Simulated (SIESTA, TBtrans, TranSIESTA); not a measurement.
# Green-function transport: B chain with one Li atom in line (relaxed at zero bias, lead layers held), part 2 of 4

Aim: how much does the transmission of B chain with one Li atom in line (relaxed at zero bias, lead layers held) hang on the level of theory, and what does each level cost? The current runs along the third cell vector; the first and last atoms are layers of the leads.

SIESTA 5.4.2, TranSIESTA 5.4.2 and TBtrans 5.4.2; PBE, numerical atomic orbitals (DZP), PseudoDojo norm-conserving files converted to PSML; other levels are named step by step (the session's first sound run).

So far. Step 2 (Relaxation with the leads held): The path lists 4 of the run's 5 geometries; the energy of the last one is missing from the table. From the first geometry to the last the energy changes by -0.203 eV. Step 3 (The electrode): SIESTA lists orbital radii in bohr. The longest on the lead's atoms, 6.39 bohr, is 3.38 Å, so two such orbitals overlap up to 6.77 Å; the nearest atoms of layers two apart are 9.30 Å apart.

## (4) Self-consistent junction, 0 V, case PBE, DZP

This step: PBE, numerical atomic orbitals (DZP), PseudoDojo norm-conserving files converted to PSML; open system by non-equilibrium Green functions (TranSIESTA 5.4.2).

System of this step: B chain with one Li atom in line as built, then relaxed. The cell holds 15 atoms: 14 B and 1 Li. Its edges and angles: a = 9.000 Å, b = 9.000 Å, c = 24.459 Å, α = 90.0°, β = 90.0°, γ = 90.0°. Regions: left electrode layer, 5 atoms (5 B); scattering region, 5 atoms (4 B and 1 Li); right electrode layer, 5 atoms (5 B). Vacuum lies along a and b. The structure's axis is c.

Now the junction itself. A periodic cycle gives a start, then the density is found from Green functions with open boundaries, summed on a complex contour that starts below the deepest valence shell.

DEV.fdf reads:

```
SystemLabel DEV
NumberOfAtoms 15
NumberOfSpecies 2
%block ChemicalSpeciesLabel
  1 5 B
  2 3 Li
%endblock ChemicalSpeciesLabel
LatticeConstant 1.0 Ang
%block LatticeVectors
  9.000000 0.000000 0.000000
  0.000000 9.000000 0.000000
  0.000000 0.000000 24.459200
%endblock LatticeVectors
AtomicCoordinatesFormat Ang
%block AtomicCoordinatesAndAtomicSpecies
  4.500000 4.500000 0.775000 1
  4.500000 4.500000 2.325000 1
  4.500000 4.500000 3.875000 1
  4.500000 4.500000 5.425000 1
  4.500000 4.500000 6.975000 1
  4.500000 4.500000 8.516991 1
  4.500000 4.500000 10.139298 1
  4.500000 4.500000 12.229600 2
  4.500000 4.500000 14.319904 1
  4.500000 4.500000 15.942210 1
  4.500000 4.500000 17.484200 1
  4.500000 4.500000 19.034200 1
  4.500000 4.500000 20.584200 1
  4.500000 4.500000 22.134200 1
  4.500000 4.500000 23.684200 1
%endblock AtomicCoordinatesAndAtomicSpecies
XC.Functional GGA
XC.Authors PBE
PAO.BasisSize DZP
PAO.EnergyShift 0.01 Ry
PAO.SplitNorm 0.15
Mesh.Cutoff 300 Ry
ElectronicTemperature 300 K
Spin non-polarized
MaxSCFIterations 200
SCF.MustConverge true
SCF.DM.Tolerance 0.002
SCF.H.Tolerance 0.03 eV
TS.SCF.DM.Tolerance 0.0001
TS.SCF.H.Tolerance 2.205e-04 Ry
SCF.Mixer.Method Pulay
SCF.Mixer.Weight 0.1
SCF.Mixer.History 10
WriteMullikenPop 1
PAO.Polarization.NonPerturbative true
%block kgrid.MonkhorstPack
  1 0 0 0.0
  0 1 0 0.0
  0 0 7 0.0
%endblock kgrid.MonkhorstPack
%block TS.Elecs
  Left
  Right
%endblock TS.Elecs
%block TS.Elec.Left
  HS ELEC.TSHS
  chemical-potential Left
  semi-inf-direction -A3
  electrode-position 1
  bulk true
  Eta 0.0001 eV
  Out-of-core true
  tbt.Out-of-core false
%endblock TS.Elec.Left
%block TS.Elec.Right
  HS ELEC.TSHS
  chemical-potential Right
  semi-inf-direction +A3
  electrode-position end -1
  bulk true
  Eta 0.0001 eV
  Out-of-core true
  tbt.Out-of-core false
%endblock TS.Elec.Right
%block TS.ChemPots
  Left
  Right
%endblock TS.ChemPots
%block TS.ChemPot.Left
  mu V/2
  contour.eq
    begin
      C-Left
      T-Left
    end
%endblock TS.ChemPot.Left
%block TS.Contour.C-Left
  part circle
  from -70.0 eV + V/2 to -10 kT + V/2
  points 40
  method g-legendre
%endblock TS.Contour.C-Left
%block TS.Contour.T-Left
  part tail
  from prev to inf
  points 10
  method g-fermi
%endblock TS.Contour.T-Left
%block TS.ChemPot.Right
  mu -V/2
  contour.eq
    begin
      C-Right
      T-Right
    end
%endblock TS.ChemPot.Right
%block TS.Contour.C-Right
  part circle
  from -70.0 eV - V/2 to -10 kT - V/2
  points 40
  method g-legendre
%endblock TS.Contour.C-Right
%block TS.Contour.T-Right
  part tail
  from prev to inf
  points 10
  method g-fermi
%endblock TS.Contour.T-Right
TS.Elecs.Neglect.Principal true
TS.Contours.Eq.Pole 2.5 eV
%block TS.Contours.nEq
  neq
%endblock TS.Contours.nEq
%block TS.Contour.nEq.neq
  part line
  from -|V|/2 - 5 kT to |V|/2 + 5 kT
  delta 0.02 eV
  method mid-rule
%endblock TS.Contour.nEq.neq
SaveElectrostaticPotential true
DM.UseSaveDM true
SolutionMethod transiesta
TS.Voltage 0 eV
TS.SCF.dQ.Converge false
TS.Contours.nEq.Eta 0.005 eV
```

The run is started by

```console
OMP_NUM_THREADS=1 mpirun -n 2 siesta DEV.fdf > dzp.scf0.out
```

What it wrote:

```text
[set-up: chosen lines alone; mixer, timer, moment and ruler lines and repeats of a warning are left out throughout]
                           *  WELCOME TO SIESTA  *
reinit: Reading from file DEV.fdf
reinit: System Label: DEV
Semicore shell(s) with  2 electrons included in the valence for Li
# WARNING: This information might be incomplete!
siesta: System type = bulk
initatomlists: Number of atoms, orbitals, and projectors:     15   188   120
redata: Spin configuration                          = none
redata: Mesh Cutoff                                 =   300.0000 Ry
redata: Max. number of SCF Iter                     =      200
Total number of electrons:    45.000000
siesta: k-grid: Number of k-points = 4
ts: Voltage                                         =    0.0000 Volts
ts: Electronic temperature                          =  300.000000 K
ts: Solution method                                 =    BTD
ts:           >> Electrodes <<
ts: >> Left
ts:   Semi-infinite direction for electrode         = negative wrt. E3
ts:   Chemical shift                                =    0.000000 eV
ts:   Electronic temperature                        =  300.000000 K
ts:   Bulk H, S in electrode region                 =    T
ts: >> Right
ts:   Semi-infinite direction for electrode         = positive wrt. E3
ts:   Chemical shift                                =    0.000000 eV
ts:   Electronic temperature                        =  300.000000 K
ts:   Bulk H, S in electrode region                 =    T
ts:            >> Residual contour <<
ts:    Number of poles                              =   16
ts:          >> Equilibrium contour <<
 Left principal cell is perfect!
 Right principal cell is perfect!
Attempting to read DM, EDM from TSDE file... Failed...
Attempting to read DM from file... Failed...
transiesta: Initialization run using siesta
InitMesh: MESH = 96 x 96 x 256 = 2359296
InitMesh: Mesh cutoff (required, used) =   300.000   302.759 Ry
[...]
iscf     Eharris(eV)        E_KS(eV)     FreeEng(eV)     dDmax    Ef(eV) dHmax(eV)
   scf:    1    -1291.356222    -1280.949248    -1281.006542  1.918875 -6.614343  4.361591
   scf:    2    -1279.920440    -1282.118350    -1282.174688  0.039326 -6.598373  6.723887
   scf:    3    -1283.432630    -1282.919804    -1282.976094  0.008036 -6.509304  4.462241
   scf:    4    -1283.845322    -1283.549072    -1283.604063  0.036052 -6.072509  3.818723
   scf:    5    -1283.453134    -1283.942821    -1283.998292  0.049500 -5.493277  1.662563
   scf:    6    -1283.688049    -1284.058465    -1284.113400  0.019785 -5.490195  1.577341
   scf:    7    -1284.179054    -1284.136739    -1284.191975  0.005282 -5.491495  0.704236
   scf:    8    -1284.097913    -1284.137728    -1284.193402  0.005154 -5.490824  0.490822
   scf:    9    -1284.143147    -1284.140573    -1284.196223  0.000581 -5.492630  0.441897
   scf:   10    -1284.092041    -1284.135453    -1284.190794  0.006988 -5.526201  0.347885
   scf:   11    -1284.155083    -1284.147319    -1284.202800  0.001696 -5.529463  0.195091
   scf:   12    -1284.151372    -1284.150086    -1284.205631  0.001216 -5.525459  0.034877
   scf:   13    -1284.150169    -1284.150247    -1284.205817  0.000665 -5.527832  0.021114
SCF Convergence by DM+H criterion
max |DM_out - DM_in|         :     0.0006650056
max |H_out - H_in|      (eV) :     0.0211141843
SCF cycle converged after 13 iterations
[...]
*  WELCOME TO TRANSIESTA  *
[...]
transiesta: Charge distribution, target =     45.00000
Total charge                  [Q]  :     45.00000
Device                        [D]  :     13.47345
Left                          [E1] :    13.76616
Left                 / device [C1] :     1.36234
Right                         [E2] :    13.76613
Right                / device [C2] :     1.36238
Other                         [O]  :      1.26954
Excess charge                [dQ]  : -7.81597E-14
ts-q:         D        E1        C1        E2        C2         dQ
ts-q:    13.527    13.766     1.134    13.766     1.129 -0.408E+00
[...]
iscf     Eharris(eV)        E_KS(eV)     FreeEng(eV)     dDmax    Ef(eV) dHmax(eV)
ts-scf:    1    -1781.753961    -1790.377736    -1790.377736  0.209256 -5.527832  2.960448
ts-q:    14.219    13.766     1.543    13.766     1.547  0.111E+01
ts-scf:    2    -1816.180705    -1806.342781    -1806.342781  0.295798 -5.527832  5.863387
ts-q:    13.349    13.766     1.410    13.766     1.412 -0.277E-01
ts-scf:    3    -1787.125772    -1797.809003    -1797.809003  0.205121 -5.527832  0.743342
ts-q:    13.461    13.766     1.395    13.766     1.391  0.501E-01
ts-scf:    4    -1798.074837    -1797.955461    -1797.955461  0.025088 -5.527832  0.308035
ts-q:    13.454    13.766     1.389    13.766     1.391  0.364E-01
ts-scf:    5    -1797.678910    -1797.818295    -1797.818295  0.004808 -5.527832  0.199073
ts-q:    13.358    13.766     1.341    13.766     1.337 -0.162E+00
ts-scf:    6    -1793.551851    -1795.749147    -1795.749147  0.039194 -5.527832  0.933276
ts-q:    13.410    13.766     1.365    13.766     1.364 -0.595E-01
ts-scf:    7    -1797.987961    -1796.867037    -1796.867037  0.021468 -5.527832  0.347279
ts-q:    13.421    13.766     1.371    13.766     1.370 -0.353E-01
ts-scf:    8    -1797.423511    -1797.143767    -1797.143767  0.005342 -5.527832  0.207172
ts-q:    13.467    13.766     1.392    13.766     1.393  0.533E-01
ts-scf:    9    -1799.053151    -1798.102133    -1798.102133  0.018113 -5.527832  0.313188
ts-q:    13.449    13.766     1.383    13.766     1.384  0.176E-01
ts-scf:   10    -1797.320646    -1797.714538    -1797.714538  0.007211 -5.527832  0.108794
ts-q:    13.438    13.766     1.379    13.766     1.379 -0.716E-03
ts-scf:   11    -1797.342931    -1797.530211    -1797.530211  0.003522 -5.527832  0.001310
ts-q:    13.437    13.766     1.379    13.766     1.379 -0.383E-02
ts-scf:   12    -1797.463155    -1797.496903    -1797.496903  0.000653 -5.527832  0.017183
ts-q:    13.438    13.766     1.379    13.766     1.379 -0.168E-02
ts-scf:   13    -1797.547123    -1797.521874    -1797.521874  0.000535 -5.527832  0.003878
ts-q:    13.438    13.766     1.379    13.766     1.379 -0.108E-02
ts-scf:   14    -1797.530752    -1797.526274    -1797.526274  0.000049 -5.527832  0.000873
SCF Convergence by DM+H criterion
max |DM_out - DM_in|         :     0.0000494939
max |H_out - H_in|      (eV) :     0.0008733536
     Q(TS) - Q(dev)          :    -0.0010833826
SCF cycle converged after 14 iterations
[...]
siesta: E_KS(eV) =            -1283.6250
[...]
Max    0.478381    constrained
[...]
Max    0.063111    constrained
[...]
transiesta: Charge distribution, target =     45.00000
Total charge                  [Q]  :     44.99892
Device                        [D]  :     13.43828
Left                          [E1] :    13.76616
Left                 / device [C1] :     1.37940
Right                         [E2] :    13.76613
Right                / device [C2] :     1.37941
Other                         [O]  :      1.26954
Excess charge                [dQ]  : -1.08338E-03
[...]
siesta: Final energy (eV):
siesta:  Band Struct. =    -498.128561
siesta:       Kinetic =     813.984786
siesta:       Hartree =    1271.611934
siesta:         Edftu =       0.000000
siesta:       Eso     =       0.000000
siesta:    Ext. field =       0.000000
siesta:         Exch. =    -428.632836
siesta:         Corr. =     -44.069372
siesta:     Bulk bias =       0.000000
siesta:   Exch.-corr. =    -472.702208
siesta:  Ion-electron =   -3298.776222
siesta:       Ion-ion =     402.256673
siesta:       Ekinion =       0.000000
siesta: D3 dispersion =       0.000000
siesta:         Total =   -1283.625037
ts:         E-dN  =       0.000000
ts:     Band Stru =    -228.232327
ts:       Kinetic =     339.847731
ts:      Ion-elec =   -3338.540403
ts:         Total =   -1797.526274
siesta:         Fermi =      -5.527832
siesta: Atomic forces (eV/Ang):
siesta:      1   -0.000000    0.000000   -0.027624
siesta:      2   -0.000000   -0.000000   -0.148556
siesta:      3   -0.000000    0.000000   -0.057511
siesta:      4   -0.000000    0.000000    0.478358
siesta:      5    0.000000    0.000000   -0.118812
siesta:      6    0.000000   -0.000000   -0.063086
siesta:      7    0.000000   -0.000000   -0.055207
siesta:      8   -0.000000    0.000000    0.000008
siesta:      9   -0.000000   -0.000000    0.055270
siesta:     10   -0.000000    0.000000    0.063111
siesta:     11    0.000000    0.000000    0.119276
siesta:     12    0.000000   -0.000000   -0.478381
siesta:     13    0.000000    0.000000    0.057516
siesta:     14    0.000000    0.000000    0.148302
siesta:     15    0.000000    0.000000    0.027336
siesta: ----------------------------------------
siesta:    Tot    0.000000    0.000000    0.000000
[...]
WARNING: BASIS_ENTHALPY and BASIS_HARRIS_ENTHALPY files are deprecated. They will be removed in future releases.
[...]
Mulliken Atomic Populations:
Atom #   charge [q] valence [e]  Species
     1    -0.007168    3.007168  B
     2     0.002622    2.997378  B
     3     0.016137    2.983863  B
     4    -0.005803    3.005803  B
     5    -0.096417    3.096417  B
     6     0.096510    2.903490  B
     7     0.018846    2.981154  B
     8    -0.048401    3.048401  Li
     9     0.018844    2.981156  B
    10     0.096518    2.903482  B
    11    -0.096456    3.096456  B
    12    -0.005763    3.005763  B
    13     0.016186    2.983814  B
    14     0.002612    2.997388  B
    15    -0.007184    3.007184  B
--------------------
 Total     0.001083
dhscf: Vacuum level (max, mean) =   -0.143508   -0.213171 eV
[...]
Job completed
Job completed
```

The job ended after 42 s (2 MPI ranks of Arm Neoverse V1, shared host; peak memory 0.74 GiB).

This step gave:

```
orbitals                         : 188
excess charge of the open region : -0.00108 e
```

The open region is not held to a fixed charge; it ends 0.0011 electron under neutrality, which is small.

## (5) Transmission at zero bias, case PBE, DZP

This step: PBE, numerical atomic orbitals (DZP), PseudoDojo norm-conserving files converted to PSML; open system by non-equilibrium Green functions (TBtrans 5.4.2).

T(E) comes from the Green function of the saved Hamiltonian with both leads attached, energy by energy.

TBT.fdf reads:

```
TS.Voltage 0 eV
%block TBT.k
  1 0 0 0.0
  0 1 0 0.0
  0 0 1 0.0
%endblock TBT.k
%block TBT.Contour.line
  from -2.0125 eV to 2.0125 eV
  delta 0.025 eV
  method mid-rule
%endblock TBT.Contour.line
TBT.T.Bulk true
TBT.DOS.Gf true
TBT.T.Eig 3
TBT.Elecs.Eta 0.0001 eV
TBT.DOS.A true
TBT.Current.Orb true
%include DEV.fdf
```

The run is started by

```console
OMP_NUM_THREADS=1 mpirun -n 2 tbtrans TBT.fdf > dzp.tbt0.out
```

What it wrote:

```text
[set-up: chosen lines alone; mixer, timer, moment and ruler lines and repeats of a warning are left out throughout]
                           *  WELCOME TO TBtrans  *
reinit: Reading from file TBT.fdf
reinit: System Label: DEV
tbt: Number of transport k-points = 1
tbt: Electronic temperature (reference)             =  300.0000 K
tbt: No applied bias
tbt:           >> Electrodes <<
tbt: >> Left
tbt:   Chemical shift                               =    0.000000 eV
tbt:   Electronic temperature                       =  300.000000 K
tbt:   Electrode self-energy imaginary Eta          =  0.1000E-03 eV
tbt: >> Right
tbt:   Chemical shift                               =    0.000000 eV
tbt:   Electronic temperature                       =  300.000000 K
tbt:   Electrode self-energy imaginary Eta          =  0.1000E-03 eV
ts:              >> TBtrans contour <<
 Left principal cell is perfect!
 Right principal cell is perfect!
Region (5): [A]-device
  [ 6 -- 10 ]
  [ 1 -- 5 ]
  [ 6 -- 8 ]
  [ 11 -- 15 ]
  [ 8 -- 10 ]
Region (2): [TRI] device region
tbt: [memory] sum of electrode and sparse: 827.859 kB
tbt: Estimated file size of DEV.TBT.nc: 1.997 MB
[...]
Currents (ensure entire Fermi function window):
Left -> Right, V [V] / I [A]:  0.00000     V /  0.00000     A
Left -> Right, V [V] / P [W]:  0.00000     V /  0.00000     W
```

It took 2.8 s on 2 MPI ranks; peak memory 0.18 GiB.

Numbers from this step:

* transmission at the Fermi level: 0.02048
* open channels of the lead: 1.999
* conductance: 0.02050 G₀
* thermopower: -10.35 μV/K

One spin; set to 0 where a lead has no channel. The transmission by energy, zero at the Fermi level:

```tsv
energy (eV)	transmission
-2.000	0
-1.800	0
-1.600	0
-1.400	0
-1.200	0
-1.000	0
-0.800	0.00250
-0.600	0.00620
-0.400	0.0104
-0.200	0.0151
0.000	0.0205
0.200	0.0267
0.400	0.0337
0.600	0.0417
0.800	0.0507
1.000	0.0607
1.200	0.0717
1.400	0.0837
1.600	0.0968
1.800	0.111
2.000	0.126
```

Mulliken DOS an atom, one spin over height of the atomic layer and energy from the Fermi level.

log10 of the mean of each cell in states/eV. Values, 12 rows by 5 columns:
```
-1.3 -0.5 -1.1 -0.5 -1.3
-1.1 -0.5 -1.1 -0.5 -1.1
-0.9 -0.5 -1.2 -0.5 -0.9
-0.7 -0.5 -1.2 -0.5 -0.7
-0.5 -0.5 -1.3 -0.5 -0.5
-0.4 -0.5 -1.4 -0.5 -0.4
-0.3 -0.5 -1.4 -0.5 -0.3
-0.3 -0.6 -1.4 -0.6 -0.3
-0.6 -1.0 -2.0 -1.0 -0.6
-3.7 -4.4 -5.2 -4.4 -3.7
-3.8 -4.5 -5.3 -4.5 -3.8
-3.8 -4.5 -5.4 -4.5 -3.8
```
Columns: height of the atomic layer (Å) from 8.52 to 15.9 (not evenly spaced); rows upwards: energy from the Fermi level (eV) from -2 to 2.

One spin. Open channels of the lead against energy, zero at the Fermi level:

```tsv
energy (eV)	open channels of the lead
-1.000	3.3e-7
-0.900	2.00
-0.800	2.00
-0.700	2.00
-0.600	2.00
-0.500	2.00
-0.400	2.00
-0.300	2.00
-0.200	2.00
-0.100	2.00
0.000	2.00
0.100	2.00
0.200	2.00
0.300	2.00
0.400	2.00
0.500	2.00
0.600	2.00
0.700	2.00
0.800	2.00
0.900	2.00
1.000	2.00
1.100	2.00
1.200	2.00
1.300	2.00
1.400	2.00
1.500	2.00
1.600	2.00
1.700	2.00
1.800	2.00
1.900	2.00
2.000	2.00
```

One spin; device region. The density of states, device by energy, zero at the Fermi level; read off at these points:

energy (eV), density of states, device (states/eV) and a bar:
```
    -2.00       0.00 
    -1.80       0.00 
    -1.60       0.00 
    -1.40       0.00 
    -1.20       0.00 
    -1.00       0.00 
    -0.80       0.98 ################
    -0.60       1.35 ######################
    -0.48       1.81 ##############################
    -0.40       1.49 #########################
    -0.20       1.53 #########################
     0.00       1.50 #########################
     0.20       1.44 ########################
     0.40       1.36 #######################
     0.60       1.28 #####################
     0.80       1.18 ####################
     1.00       1.09 ##################
     1.20       1.01 #################
     1.40       0.93 ###############
     1.60       0.87 ##############
     1.80       0.81 #############
     2.00       0.76 #############
```

The eigenchannel transmission by energy, zero at the Fermi level:

```tsv
energy (eV)	channel 1	channel 2	channel 3
-2.000	2.9e-10	2.2e-12	7.5e-14
-1.900	2.8e-10	2.1e-12	6.7e-14
-1.800	2.8e-10	2.1e-12	6.2e-14
-1.700	2.8e-10	2.1e-12	5.8e-14
-1.600	2.8e-10	2.2e-12	5.6e-14
-1.500	2.8e-10	2.3e-12	5.5e-14
-1.400	2.8e-10	2.5e-12	7.0e-14
-1.300	2.8e-10	2.9e-12	2.1e-13
-1.200	2.8e-10	3.5e-12	7.4e-13
-1.100	2.8e-10	4.5e-12	3.7e-12
-1.000	2.8e-10	5.0e-11	5.0e-11
-0.900	4.0e-4	4.0e-4	2.8e-10
-0.800	0.00125	0.00125	2.8e-10
-0.700	0.00215	0.00215	2.8e-10
-0.600	0.00310	0.00310	2.9e-10
-0.500	0.00411	0.00411	1.6e-8
-0.400	0.00518	0.00518	6.6e-9
-0.300	0.00632	0.00632	2.7e-9
-0.200	0.00754	0.00754	3.5e-10
-0.100	0.00884	0.00884	3.3e-10
0.000	0.0102	0.0102	3.2e-10
0.100	0.0117	0.0117	3.1e-10
0.200	0.0133	0.0133	3.1e-10
0.300	0.0150	0.0150	3.0e-10
0.400	0.0169	0.0169	3.0e-10
0.500	0.0188	0.0188	3.0e-10
0.600	0.0209	0.0209	3.0e-10
0.700	0.0230	0.0230	3.0e-10
0.800	0.0254	0.0254	3.0e-10
0.900	0.0278	0.0278	2.9e-10
1.000	0.0303	0.0303	2.9e-10
1.100	0.0330	0.0330	2.9e-10
1.200	0.0359	0.0359	2.9e-10
1.300	0.0388	0.0388	2.9e-10
1.400	0.0419	0.0419	2.9e-10
1.500	0.0451	0.0451	2.9e-10
1.600	0.0484	0.0484	2.9e-10
1.700	0.0518	0.0518	2.9e-10
1.800	0.0554	0.0554	2.9e-10
1.900	0.0591	0.0591	2.9e-10
2.000	0.0629	0.0629	2.9e-10
```

The conductance is 0.0205 G0. The largest eigenchannels at the Fermi level pass 0.010 and 0.010. The thermopower is negative, since T(E) rises through the Fermi level. By hand: With G0 = 2e²/h = 77.48 µS, G = 0.0205 × 77.48 µS = 1.59 µS, a resistance of 629 kΩ. Mott's formula S = −(π²k²T/3e) d ln T/dE has the factor 7.33 µV/K × eV at 300 K; T(−0.05 eV) = 0.01906 and T(+0.05 eV) = 0.02195 give a slope of 1.41 per eV and S ≈ -10.4 µV/K, against -10.3 from the full integral. The shot noise follows from the channels: F = ΣT(1 − T)/ΣT = 0.0203 / 0.0205 = 0.99.

(Continued in part 3 of 4.)

[Logs are printed without paths, hosts, clocks, repeated set-up lines and the standing remarks that a program may print on its own settings, such as how far it seeks lower states.]

[Hosts, paths, dates, database ids (printed as entryN), source tags and the programs' standing remarks are cut or masked in the printed files.]

[The hand estimate by Mott's formula is printed only where it lies within 25 % of the full integral.]
